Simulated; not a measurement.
Computed results, one entry a study.

```cif
data_alau
_symmetry_space_group_name_H-M 'P 1'
_symmetry_Int_Tables_number 1
_cell_length_a 2.8623
_cell_length_b 2.8623
_cell_length_c 64.5310
_cell_angle_alpha 90.000
_cell_angle_beta 90.000
_cell_angle_gamma 90.000
_cell_volume 528.70
loop_
_atom_site_label
_atom_site_type_symbol
_atom_site_fract_x
_atom_site_fract_y
_atom_site_fract_z
_atom_site_occupancy
Al1 Al 0.00000 0.00000 0.10847 1
Al2 Al 0.50000 0.50000 0.13984 1
Al3 Al 0.00000 0.00000 0.17120 1
Al4 Al 0.50000 0.50000 0.20257 1
Al5 Al 0.00000 0.00000 0.23393 1
Al6 Al 0.50000 0.50000 0.26530 1
Al7 Al 0.00000 0.00000 0.29666 1
Al8 Al 0.50000 0.50000 0.32803 1
Al9 Al 0.00000 0.00000 0.35939 1
Al10 Al 0.50000 0.50000 0.39076 1
Al11 Al 0.00000 0.00000 0.42212 1
Al12 Al 0.50000 0.50000 0.45348 1
Au13 Au 0.50000 0.50000 0.53871 1
Au14 Au 0.00000 0.00000 0.57079 1
Au15 Au 0.50000 0.50000 0.60286 1
Au16 Au 0.00000 0.00000 0.63494 1
Au17 Au 0.50000 0.50000 0.66701 1
Au18 Au 0.00000 0.00000 0.69908 1
Au19 Au 0.50000 0.50000 0.73116 1
Au20 Au 0.00000 0.00000 0.76323 1
Au21 Au 0.50000 0.50000 0.79530 1
Au22 Au 0.00000 0.00000 0.82738 1
Au23 Au 0.50000 0.50000 0.85945 1
Au24 Au 0.00000 0.00000 0.89153 1
_calc_subject 'Al(100) / 5.5 Å vacuum / Au(100): current against voltage'
_calc_method 'plane-wave DFT, PBE, PAW files; density and current solved under bias between two reservoirs (Landauer), atoms on ideal sites; PAW set soft_1 (and 1 further level or step)'
_calc_program 'unnamed code'
_calc_settings_of_one_run 'cutoff 420 eV, 7×7×1 k-mesh, Fermi-Dirac occupations, smearing width 0.1 eV, left face Al(100), right face Au(100), gap 5.5 A, plane to plane, PAW set soft 1'
_calc_cost '1 run, 11 min in all on 4 threads of Arm Neoverse V2, shared host (the runs of this entry)'
_calc_notes 'The program’s warnings: xc potential rough in thin density. Spin-orbit coupling is left out, which matters for Au.'
_calc_conductance_at_0_v '9.7e12 S/m²'
_calc_current_density_at_minus_1p6_v '-2.23e13 A/m²'
_calc_current_density_at_minus_0p8_v '-1.09e13 A/m²'
_calc_current_density_at_0p8_v '1.03e13 A/m²'
_calc_current_density_at_1p6_v '1.74e13 A/m²'
_calc_voltage_drop_at_1p6_v '1.57 V'
```

[Logs are printed without paths, hosts, clocks, repeated set-up lines and the standing remarks that a program may print on its own settings, such as how far it seeks lower states.]

[Hosts, paths, dates, database ids (printed as entryN), source tags and the programs' standing remarks are cut or masked in the printed files.]
